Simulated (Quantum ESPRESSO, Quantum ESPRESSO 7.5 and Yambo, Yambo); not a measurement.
**Quasiparticle gap of GeSe (puckered monolayer (GeS type)) in Yambo**

Wanted: ground state, empty states, screening and self-energy for GeSe (puckered monolayer (GeS type)).

Method: PBE and many-body steps on it, plane waves, in Quantum ESPRESSO 7.5 and Yambo 5.3.0.

### 1. The structure

The cell holds 4 atoms: 2 Ge and 2 Se. Its edges and angles: a = 4.264 Å, b = 3.978 Å, c = 14.000 Å, α = 90.0°, β = 90.0°, γ = 90.0°. Vacuum lies along c.

As a file:

```cif
data_structure
_symmetry_space_group_name_H-M 'P 1'
_symmetry_Int_Tables_number 1
_cell_length_a 4.2643
_cell_length_b 3.9778
_cell_length_c 14.0000
_cell_angle_alpha 90.000
_cell_angle_beta 90.000
_cell_angle_gamma 90.000
_cell_volume 237.47
loop_
_atom_site_label
_atom_site_type_symbol
_atom_site_fract_x
_atom_site_fract_y
_atom_site_fract_z
_atom_site_occupancy
Ge1 Ge 0.09233 0.00000 0.58641 1
Se2 Se 0.50767 0.50000 0.59328 1
Ge3 Ge 0.59233 0.50000 0.41359 1
Se4 Se 0.00767 0.00000 0.40672 1
```

The structure was relaxed with PBE. The runs that relaxed it are not among those shown.

### 2. Ground state

This step: Quantum ESPRESSO 7.5; DFT, PBE, plane waves, norm-conserving pseudopotentials.

The ground-state density comes first.

The input, pw.in:

```
&control
  calculation = 'scf'
  prefix = 'x'
  outdir = 'o'
  pseudo_dir = 'pseudo'
/
&system
  ibrav = 0
  nat = 4
  ntyp = 2
  ecutwfc = 116.0
  nbnd = 52
  force_symmorphic = .true.
/
&electrons
  conv_thr = 1e-10
  electron_maxstep = 80
  mixing_beta = 0.5
/
ATOMIC_SPECIES
  Ge 72.63 Ge.upf
  Se 78.971 Se.upf
CELL_PARAMETERS angstrom
  4.2642688450 0.0000000000 0.0000000000
  0.0000000000 3.9777606120 0.0000000000
  0.0000000000 0.0000000000 14.0000000000
ATOMIC_POSITIONS crystal
  Ge 0.0923255785 0.0000000000 0.5864094126
  Se 0.5076744214 0.5000000000 0.5932777067
  Ge 0.5923255785 0.5000000000 0.4135901136
  Se 0.0076744214 0.0000000000 0.4067218195
K_POINTS automatic
  8 8 1 0 0 0
```

The run is started by

```
$ OMP_NUM_THREADS=1 mpirun -n 8 pw.x -nk 8 -in pw.in > pw.out
```

What it wrote:

```text
Program PWSCF v.7.5 starts

     This program is part of the open-source Quantum ESPRESSO suite
     for quantum simulation of materials; please cite
         "P. Giannozzi et al., J. Phys.:Condens. Matter 21 395502 (2009);
         "P. Giannozzi et al., J. Phys.:Condens. Matter 29 465901 (2017);
         "P. Giannozzi et al., J. Chem. Phys. 152 154105 (2020);
     in publications or presentations arising from this work. More details at
     Message from routine setup:
     using ibrav=0 with symmetry is DISCOURAGED, use correct ibrav instead

     G-vector sticks info

     bravais-lattice index     =            0
     lattice parameter (alat)  =       8.0583  a.u.
     unit-cell volume          =    1602.5362 (a.u.)^3
     number of atoms/cell      =            4
     number of atomic types    =            2
     number of electrons       =        92.00
     number of Kohn-Sham states=           52
     kinetic-energy cutoff     =     116.0000  Ry
     charge density cutoff     =     464.0000  Ry
     scf convergence threshold =      1.0E-10
     mixing beta               =       0.5000
     number of iterations used =            8  plain     mixing
     Exchange-correlation= PBE
                           (   1   4   3   4   0   0   0)

     celldm(1)=   8.058300  celldm(2)=   0.000000  celldm(3)=   0.000000
     celldm(4)=   0.000000  celldm(5)=   0.000000  celldm(6)=   0.000000

     crystal axes: (cart. coord. in units of alat)
               a(1) = (   1.000000   0.000000   0.000000 )
               a(2) = (   0.000000   0.932812   0.000000 )
               a(3) = (   0.000000   0.000000   3.283095 )

     reciprocal axes: (cart. coord. in units 2 pi/alat)
               b(1) = (  1.000000  0.000000  0.000000 )
               b(2) = (  0.000000  1.072028  0.000000 )
               b(3) = (  0.000000  0.000000  0.304591 )
     Pseudo is Norm-conserving + core correction, Zval = 22.0
     Generated using ONCVPSP code by D. R. Hamann
     Using radial grid of 1560 points,  6 beta functions with:
     Pseudo is Norm-conserving + core correction, Zval = 24.0
     Generated using ONCVPSP code by D. R. Hamann
     Using radial grid of 1214 points,  6 beta functions with:
     Ge               22.00    72.63000     Ge( 1.00)
     Se               24.00    78.97100     Se( 1.00)

      2 Sym. Ops. (no inversion) found

   Cartesian axes

     site n.     atom                  positions (alat units)
         1        Ge     tau(   1) = (   0.0923256   0.0000000   1.9252378  )
         2        Se     tau(   2) = (   0.5076744   0.4664059   1.9477871  )
         3        Ge     tau(   3) = (   0.5923256   0.4664059   1.3578557  )
         4        Se     tau(   4) = (   0.0076744   0.0000000   1.3353064  )

     number of k points=    25
                       cart. coord. in units 2pi/alat
        k(    1) = (   0.0000000   0.0000000   0.0000000), wk =   0.0312500
        k(    2) = (   0.0000000   0.1340034   0.0000000), wk =   0.0625000
        k(    3) = (   0.0000000   0.2680069   0.0000000), wk =   0.0625000
        k(    4) = (   0.0000000   0.4020103   0.0000000), wk =   0.0625000
        k(    5) = (   0.0000000  -0.5360138   0.0000000), wk =   0.0312500
        k(    6) = (   0.1250000   0.0000000   0.0000000), wk =   0.0625000
        k(    7) = (   0.1250000   0.1340034   0.0000000), wk =   0.1250000
        k(    8) = (   0.1250000   0.2680069   0.0000000), wk =   0.1250000
        k(    9) = (   0.1250000   0.4020103   0.0000000), wk =   0.1250000
        k(   10) = (   0.1250000  -0.5360138   0.0000000), wk =   0.0625000
     [... 13 further rows ...]
        k(   24) = (  -0.5000000   0.4020103   0.0000000), wk =   0.0625000
        k(   25) = (  -0.5000000  -0.5360138   0.0000000), wk =   0.0312500

     Dense  grid:   270529 G-vectors     FFT dimensions: (  60,  54, 192)

     Initial potential from superposition of free atoms

     starting charge      91.9982, renormalised to      92.0000
     Starting wfcs are   52 randomized atomic wfcs

     per-process dynamical memory:   286.9 Mb

     Self-consistent Calculation

     iteration #  1     ecut=   116.00 Ry     beta= 0.50

     Threshold (ethr) on eigenvalues was too large:
     Diagonalizing with lowered threshold

     total energy              =   -2471.67342354 Ry
     estimated scf accuracy    <       0.07379868 Ry

     iteration #  2     ecut=   116.00 Ry     beta= 0.50

     total energy              =   -2471.68790878 Ry
     estimated scf accuracy    <       0.01329288 Ry

     iteration #  3     ecut=   116.00 Ry     beta= 0.50

     total energy              =   -2471.69002720 Ry
     estimated scf accuracy    <       0.00172908 Ry

     iteration #  4     ecut=   116.00 Ry     beta= 0.50

     total energy              =   -2471.69013301 Ry
     estimated scf accuracy    <       0.00006062 Ry

     iteration #  5     ecut=   116.00 Ry     beta= 0.50

     total energy              =   -2471.69014171 Ry
     estimated scf accuracy    <       0.00001232 Ry

     iteration #  6     ecut=   116.00 Ry     beta= 0.50

     total energy              =   -2471.69014342 Ry
     estimated scf accuracy    <       0.00000160 Ry

     iteration #  7     ecut=   116.00 Ry     beta= 0.50

     total energy              =   -2471.69014360 Ry
     estimated scf accuracy    <       0.00000303 Ry

     iteration #  8     ecut=   116.00 Ry     beta= 0.50

     total energy              =   -2471.69014402 Ry
     estimated scf accuracy    <       0.00000005 Ry

     iteration #  9     ecut=   116.00 Ry     beta= 0.50

     total energy              =   -2471.69014403 Ry
     estimated scf accuracy    <          4.7E-09 Ry

     iteration # 10     ecut=   116.00 Ry     beta= 0.50

     total energy              =   -2471.69014403 Ry
     estimated scf accuracy    <          1.7E-10 Ry

     iteration # 11     ecut=   116.00 Ry     beta= 0.50

     End of self-consistent calculation

          k = 0.0000 0.0000 0.0000 ( 33753 PWs)   bands (ev):

  -206.7356-206.7356-162.5737-162.5737-146.2237-146.2237-146.2217-146.2217
  -146.1900-146.1899-109.7191-109.7191-109.7181-109.7181-109.6844-109.6844
   -46.3992 -46.3992 -46.3990 -46.3989 -46.3710 -46.3709 -46.3672 -46.3671
   -46.3586 -46.3584 -23.4419 -23.4393 -23.4367 -23.4363 -23.4202 -23.4108
   -23.4075 -23.4032 -23.4012 -23.3955 -12.9027 -11.5653  -6.1607  -4.8070
    -2.6971  -2.2651  -2.0625  -0.6824  -0.6813   0.3843   2.7706   3.9645
     4.6175   5.0035   5.2549   6.4413

          k = 0.0000 0.1340 0.0000 ( 33784 PWs)   bands (ev):

  -206.7356-206.7356-162.5737-162.5737-146.2237-146.2237-146.2217-146.2217
  -146.1900-146.1899-109.7191-109.7191-109.7181-109.7181-109.6844-109.6844
   -46.3992 -46.3992 -46.3990 -46.3988 -46.3710 -46.3709 -46.3672 -46.3671
   -46.3586 -46.3584 -23.4413 -23.4397 -23.4367 -23.4362 -23.4198 -23.4111
   -23.4076 -23.4037 -23.4008 -23.3955 -12.8075 -11.5275  -6.3791  -5.0590
    -2.7048  -2.2302  -1.9296  -0.8145  -0.2875   0.3388   2.7906   4.3043
     4.3772   4.6919   5.1437   6.0094

          k = 0.0000 0.2680 0.0000 ( 33846 PWs)   bands (ev):

  -206.7356-206.7356-162.5737-162.5737-146.2237-146.2237-146.2217-146.2217
  -146.1900-146.1899-109.7191-109.7191-109.7181-109.7181-109.6844-109.6844
   -46.3992 -46.3992 -46.3989 -46.3988 -46.3710 -46.3709 -46.3673 -46.3672
   -46.3585 -46.3584 -23.4408 -23.4406 -23.4369 -23.4351 -23.4185 -23.4119
   -23.4077 -23.4048 -23.3996 -23.3954 -12.5369 -11.4594  -6.8509  -5.7267
    -2.5490  -2.0211  -1.5999  -0.7318   0.1525   0.2336   2.9273   3.2157
     3.7645   4.4640   5.0073   5.5294

          k = 0.0000 0.4020 0.0000 ( 33830 PWs)   bands (ev):

     [... further k-points ...]

     highest occupied, lowest unoccupied level (ev):     1.1477    2.3559

!    total energy              =   -2471.69014403 Ry
     estimated scf accuracy    <          6.3E-11 Ry

     The total energy is the sum of the following terms:
     one-electron contribution =   -5647.30985943 Ry
     hartree contribution      =    2731.35774360 Ry
     xc contribution           =    -225.30286795 Ry
     ewald contribution        =     669.56483975 Ry

     convergence has been achieved in  11 iterations

     XML data file, charge density, pseudopotentials, collected wavefunctions

=------------------------------------------------------------------------------=
   JOB DONE.
=------------------------------------------------------------------------------=
```

Wall time 2.6 min (8 MPI ranks of Arm Neoverse V1, shared host); peak memory 3.4 GiB.

This step gave:

| Property | Result |
| --- | --- |
| total energy | -33629.0576 eV |
| gap | 1.208 eV |
| k of the valence top | 0.375, 0, 0 |
| k of the conduction bottom | 0.375, 0, 0 |
| least direct gap | 1.208 eV |

The gap is direct, at (0.375, 0.000, 0.000).

### 3. Bands along the symmetry lines

The cheap functional maps the bands first; the places of the edges decide which points the dearer methods must see.

The input, pw.in:

```
&control
  calculation = 'bands'
  prefix = 'x'
  outdir = 'o'
  pseudo_dir = 'pseudo'
/
&system
  ibrav = 0
  nat = 4
  ntyp = 2
  ecutwfc = 116.0
  nbnd = 52
  force_symmorphic = .true.
/
&electrons
  conv_thr = 1e-9
  electron_maxstep = 80
  diago_full_acc = .true.
  diago_thr_init = 5e-6
/
ATOMIC_SPECIES
  Ge 72.63 Ge.upf
  Se 78.971 Se.upf
CELL_PARAMETERS angstrom
  4.2642688450 0.0000000000 0.0000000000
  0.0000000000 3.9777606120 0.0000000000
  0.0000000000 0.0000000000 14.0000000000
ATOMIC_POSITIONS crystal
  Ge 0.0923255785 0.0000000000 0.5864094126
  Se 0.5076744214 0.5000000000 0.5932777067
  Ge 0.5923255785 0.5000000000 0.4135901136
  Se 0.0076744214 0.0000000000 0.4067218195
K_POINTS crystal
  33
  0.00000000 0.00000000 0.00000000 1
  0.06250000 0.00000000 0.00000000 1
  0.12500000 0.00000000 0.00000000 1
  0.18750000 0.00000000 0.00000000 1
  0.25000000 0.00000000 0.00000000 1
  0.31250000 0.00000000 0.00000000 1
  0.37500000 0.00000000 0.00000000 1
  0.43750000 0.00000000 0.00000000 1
  0.50000000 0.00000000 0.00000000 1
  0.50000000 0.06250000 0.00000000 1
  0.50000000 0.12500000 0.00000000 1
  0.50000000 0.18750000 0.00000000 1
  0.50000000 0.25000000 0.00000000 1
  0.50000000 0.31250000 0.00000000 1
  0.50000000 0.37500000 0.00000000 1
  0.50000000 0.43750000 0.00000000 1
  0.50000000 0.50000000 0.00000000 1
  0.43750000 0.50000000 0.00000000 1
  0.37500000 0.50000000 0.00000000 1
  0.31250000 0.50000000 0.00000000 1
  0.25000000 0.50000000 0.00000000 1
  0.18750000 0.50000000 0.00000000 1
  0.12500000 0.50000000 0.00000000 1
  0.06250000 0.50000000 0.00000000 1
  0.00000000 0.50000000 0.00000000 1
  0.00000000 0.43750000 0.00000000 1
  0.00000000 0.37500000 0.00000000 1
  0.00000000 0.31250000 0.00000000 1
  0.00000000 0.25000000 0.00000000 1
  0.00000000 0.18750000 0.00000000 1
  0.00000000 0.12500000 0.00000000 1
  0.00000000 0.06250000 0.00000000 1
  0.00000000 0.00000000 0.00000000 1
```

What it wrote:

```text
[banner, memory and clock lines left out]
Program PWSCF v.7.5 starts

     Atomic positions and unit cell read from directory:
     o/x.save/

     Message from routine setup:
     using ibrav=0 with symmetry is DISCOURAGED, use correct ibrav instead

     G-vector sticks info

     bravais-lattice index     =            0
     lattice parameter (alat)  =       8.0583  a.u.
     unit-cell volume          =    1602.5362 (a.u.)^3
     number of atoms/cell      =            4
     number of atomic types    =            2
     number of electrons       =        92.00
     number of Kohn-Sham states=           52
     kinetic-energy cutoff     =     116.0000  Ry
     charge density cutoff     =     464.0000  Ry
     Exchange-correlation= PBE
                           (   1   4   3   4   0   0   0)

     celldm(1)=   8.058300  celldm(2)=   0.000000  celldm(3)=   0.000000
     celldm(4)=   0.000000  celldm(5)=   0.000000  celldm(6)=   0.000000

     crystal axes: (cart. coord. in units of alat)
               a(1) = (   1.000000   0.000000   0.000000 )
               a(2) = (   0.000000   0.932812   0.000000 )
               a(3) = (   0.000000   0.000000   3.283095 )

     reciprocal axes: (cart. coord. in units 2 pi/alat)
               b(1) = (  1.000000  0.000000  0.000000 )
               b(2) = (  0.000000  1.072028  0.000000 )
               b(3) = (  0.000000  0.000000  0.304591 )
     Pseudo is Norm-conserving + core correction, Zval = 22.0
     Generated using ONCVPSP code by D. R. Hamann
     Using radial grid of 1560 points,  6 beta functions with:
     Pseudo is Norm-conserving + core correction, Zval = 24.0
     Generated using ONCVPSP code by D. R. Hamann
     Using radial grid of 1214 points,  6 beta functions with:
     Ge               22.00    72.63000     Ge( 1.00)
     Se               24.00    78.97100     Se( 1.00)

      2 Sym. Ops. (no inversion) found

   Cartesian axes

     site n.     atom                  positions (alat units)
         1        Ge     tau(   1) = (   0.0923256   0.0000000   1.9252378  )
         2        Se     tau(   2) = (   0.5076744   0.4664059   1.9477871  )
         3        Ge     tau(   3) = (   0.5923256   0.4664059   1.3578557  )
         4        Se     tau(   4) = (   0.0076744   0.0000000   1.3353064  )

     number of k points=    33
                       cart. coord. in units 2pi/alat
        k(    1) = (   0.0000000   0.0000000   0.0000000), wk =   0.0606061
        k(    2) = (   0.0625000   0.0000000   0.0000000), wk =   0.0606061
        k(    3) = (   0.1250000   0.0000000   0.0000000), wk =   0.0606061
[...]
[... 21 further rows ...]
        k(   32) = (   0.0000000   0.0670017   0.0000000), wk =   0.0606061
        k(   33) = (   0.0000000   0.0000000   0.0000000), wk =   0.0606061

     Dense  grid:   270529 G-vectors     FFT dimensions: (  60,  54, 192)

     The potential is recalculated from file :
     o/x.save/charge-density

     Starting wfcs are   52 randomized atomic wfcs

     Band Structure Calculation

     End of band structure calculation

          k = 0.0000 0.0000 0.0000 ( 33753 PWs)   bands (ev):

  -206.7356-206.7355-162.5736-162.5736-146.2237-146.2237-146.2217-146.2216
  -146.1900-146.1899-109.7190-109.7190-109.7181-109.7180-109.6843-109.6843
   -46.3992 -46.3991 -46.3990 -46.3988 -46.3710 -46.3709 -46.3672 -46.3671
   -46.3586 -46.3583 -23.4418 -23.4392 -23.4367 -23.4362 -23.4201 -23.4107
   -23.4074 -23.4031 -23.4011 -23.3954 -12.9026 -11.5653  -6.1607  -4.8070
[...]
4.6175   5.0035   5.2550   6.4413

          k = 0.0625 0.0000 0.0000 ( 33745 PWs)   bands (ev):

  -206.7356-206.7355-162.5736-162.5736-146.2237-146.2237-146.2217-146.2216
[...]
4.5097   5.0333   5.1180   6.3575

          k = 0.1250 0.0000 0.0000 ( 33755 PWs)   bands (ev):

[...]
4.2016   4.7713   5.1247   6.0036

[...]
k = 0.0000 0.0670 0.0000 ( 33789 PWs)   bands (ev):

[...]
4.5661   5.0331   5.0807   6.3501

          k = 0.0000 0.0000 0.0000 ( 33753 PWs)   bands (ev):

  -206.7356-206.7355-162.5736-162.5736-146.2237-146.2237-146.2217-146.2216
  -146.1900-146.1899-109.7190-109.7190-109.7181-109.7180-109.6843-109.6843
[...]
-23.4074 -23.4031 -23.4011 -23.3954 -12.9026 -11.5653  -6.1607  -4.8070
    -2.6970  -2.2651  -2.0624  -0.6823  -0.6812   0.3844   2.7706   3.9646
     4.6175   5.0035   5.2550   6.3671

     XML data file, pseudopotentials, collected wavefunctions
```

Wall time 40 s (8 MPI ranks); peak memory 2.6 GiB.

This step gave:

```yaml
gap: 1.208 eV
k_of_the_valence_top: 0.375, 0, 0
k_of_the_conduction_bottom: 0, 0.4375, 0
least_direct_gap: 1.208 eV
```

The gap is 1.208 eV, as in the run before at this level.

Electronic bands along the path, in eV, zero at the top of the highest filled band:

```
  point  band 43  band 44  band 45  band 46  band 47  band 48  band 49  band 50
      Γ    -3.21    -1.83    -1.83    -0.76     1.62     2.82     3.47     3.86
halfway    -2.56    -1.68    -1.15    -0.68     1.82     2.08     2.76     3.04
      X    -1.95    -1.95    -0.44    -0.44     1.58     1.58     2.26     2.26
halfway    -2.75    -2.75    -1.45    -1.45     2.91     2.91     3.51     3.51
      S    -3.67    -3.67    -1.82    -1.82     3.18     3.18     5.09     5.09
halfway    -2.90    -2.90    -1.60    -1.60     2.77     2.77     3.35     3.35
      Y    -2.12    -2.12    -0.81    -0.81     1.46     1.46     1.87     1.87
halfway    -2.75    -1.88    -1.00    -0.91     1.78     2.07     2.62     3.32
      Γ    -3.21    -1.83    -1.83    -0.76     1.62     2.82     3.47     3.86
```

[end of part 1 of 3]

[Paths, hosts, dates, memory and timing lines, banners, echoed tables and standing remarks are left out of the program output.]

[Logs are printed without paths, hosts, clocks, repeated set-up lines and the standing remarks that a program may print on its own settings, such as how far it seeks lower states.]

[Runs of the session that timed out or met a known fault of the program may be left out.]

[Hosts, paths, dates, database ids (printed as entryN), source tags and the programs' standing remarks are cut or masked in the printed files.]
